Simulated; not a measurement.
# B2IrRh (built on the sites of a database entry of BRh): vibrational entropy S against temperature, fitted and tested on a withheld row

System: B2IrRh (built on the sites of a database entry of BRh), 2 B, 1 Rh and 1 Ir in the cell, space group P-6m2. Cell as run: a = 3.411, b = 3.411, c = 4.032 Å, angles 90.0, 90.0, 120.0°, 4 atoms. From the study “B2IrRh (built on the sites of a database entry of BRh): phonons and vibrational spectra”.

Method: DFT PBEsol, scalar-relativistic, plane waves, PAW. Settings shared by all rows: cutoff 420 eV, 15×15×12 k-mesh, 3×3×4 q-mesh, Methfessel-Paxton occupations, smearing width 0.2 eV. The program's warnings: phonon interpolation lacks quadrupole term. Spin-orbit coupling is left out, which can matter for the heavy elements here. The starting cell was built on a prototype and not taken from a measurement, so the phase need not exist. These are harmonic frequencies at zero temperature: anharmonic shifts, linewidths and thermal expansion are left out.

Harmonic thermodynamic functions per atom, from the density of states. Interpolated from a 3×3×4 q mesh.

The table, with one value held back:

| temperature (K) | vibrational entropy S (J/mol-atom/K) |
| --- | --- |
| 0 | 0.00 |
| 50 | 1.24 |
| 100 | 5.39 |
| 200 | 14.00 |
| 300 | 21.32 |
| 400 | ? |
| 500 | 32.30 |
| 600 | 36.52 |
| 700 | 40.16 |
| 800 | 43.35 |
| 900 | 46.20 |
| 1000 | 48.76 |

**Question.** Choose a law, fit it, and give the withheld vibrational entropy S (temperature = 400 K).

**Law.** At high temperature the harmonic entropy is S = 3R [ln(T/θ₀) + 1] + b/T², with kθ₀ the geometric mean of ħω, so S − 3R ln T is a straight line in 1/T² (3R = 24.943 J/(mol K), T in K). Only rows from 300 K up are used. In symbols, S − 3R ln T = c0 + c1 (10⁴/T²), with vibrational entropy S in J/mol-atom/K.

**Fit.** Least squares on 7 rows: the means are 0.0338953 for 10⁴/T² and -122.908 for S − 3R ln T; the sums about the means are Sxx = 0.00758787 and Sxy = 0.193756. So c1 = Sxy/Sxx = 25.5349 and c0 = -122.908 − c1 × 0.0338953 = -123.774.

| temperature (K) | 10⁴/T² | S − 3R ln T | computed | fit | computed − fit |
| --- | --- | --- | --- | --- | --- |
| 300 | 0.11111 | -120.9517 | 21.32 | 21.335 | -0.015 |
| 500 | 0.04 | -122.7135 | 32.30 | 32.261 | 0.039 |
| 600 | 0.027778 | -123.0412 | 36.52 | 36.496 | 0.024 |
| 700 | 0.020408 | -123.2462 | 40.16 | 40.153 | 0.007 |
| 800 | 0.015625 | -123.3869 | 43.35 | 43.362 | -0.012 |
| 900 | 0.012346 | -123.4749 | 46.20 | 46.216 | -0.016 |
| 1000 | 0.01 | -123.5429 | 48.76 | 48.784 | -0.024 |

The intercept is 3R (1 − ln θ₀), so θ₀ = exp(1 − c0/3R) = 388 K, or 270 cm⁻¹.

**Prediction.** At temperature = 400 K, 10⁴/T² = 0.0625, the fit gives S − 3R ln T = -122.1781, so the law predicts 27.269 J/mol-atom/K. The computed value is 27.32 J/mol-atom/K, 0.051 above the prediction (0.2 % of it). The row lies between fitted rows, so this is an interpolation.

Measured cost: 12 min on 8 threads of AMD EPYC 7B13 (Zen 3), shared host (DFPT phonons, PBEsol, B2IrRh, 4 atoms, k-mesh 15×15×12, cutoff 420 eV, q-mesh 3×3×4).

[Hosts, paths, dates, database ids (printed as entryN), source tags and the programs' standing remarks are cut or masked in the printed files.]
